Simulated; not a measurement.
Consider WS2/WSe2 (van der Waals superlattice) (P3m1).

```yaml
crystal:
  lattice:
    - [3.17049, 0.00000, 0.00000]
    - [-1.58524, 2.74572, 0.00000]
    - [0.00000, 0.00000, 12.09801]
  atoms:
    - { symbol: W, position: [0.33333, 0.66667, 0.24585] }
    - { symbol: S, position: [0.66667, 0.33333, 0.37416] }
    - { symbol: S, position: [0.66667, 0.33333, 0.11753] }
    - { symbol: W, position: [0.66667, 0.33333, 0.74627] }
    - { symbol: Se, position: [0.33333, 0.66667, 0.88718] }
    - { symbol: Se, position: [0.33333, 0.66667, 0.60535] }
```

The structure was relaxed with PBEsol-D3(BJ). The runs that relaxed it are not among those shown. Spin-orbit coupling is left out unless a run names it.

Gaps computed with an electronic-structure code without a self-energy: PBEsol 0.69 eV.

**Question.** What gap should G0W0 on PBEsol give (9×9×2 mesh, 439 empty bands, screening to 150 eV, PAW set soft_1 files)?

About 1.16 eV: on its mesh the run moves the gap from 0.81 eV by +0.36 eV. Bands and cutoff are finite, so the gap is not at the basis limit. The miss can reach some tenths of an eV and take either sign; the mesh is an error of its own. The many-body steps are scalar-relativistic: spin-orbit coupling is not in them.

Run times and hardware (PBEsol, WSeS, 6 atoms, cutoff 420 eV), all on 1 × NVIDIA H100 80GB HBM3 (shared by up to 6 runs) with 3 threads of AMD EPYC 7R13 (Zen 3), shared host:

| run | k-mesh | empty bands | screening cutoff | frequencies | wall time |
| --- | --- | --- | --- | --- | --- |
| SCF and bands | 12×12×2 | – | – | – | 9.6 s |
| G0W0 | 9×9×2 | 439 | 150 eV | contour deformation | 100 s |

[Paths, hosts, dates, memory and timing lines, banners, echoed tables and standing remarks are left out of the program output.]

[Logs are printed without paths, hosts, clocks, repeated set-up lines and the standing remarks that a program may print on its own settings, such as how far it seeks lower states.]

[Runs of the session that timed out or met a known fault of the program may be left out.]

[Cells called generated may have been cut or substituted from an entry of the Crystallography Open Database or the Materials Project.]

[Hosts, paths, dates, database ids (printed as entryN), source tags and the programs' standing remarks are cut or masked in the printed files.]
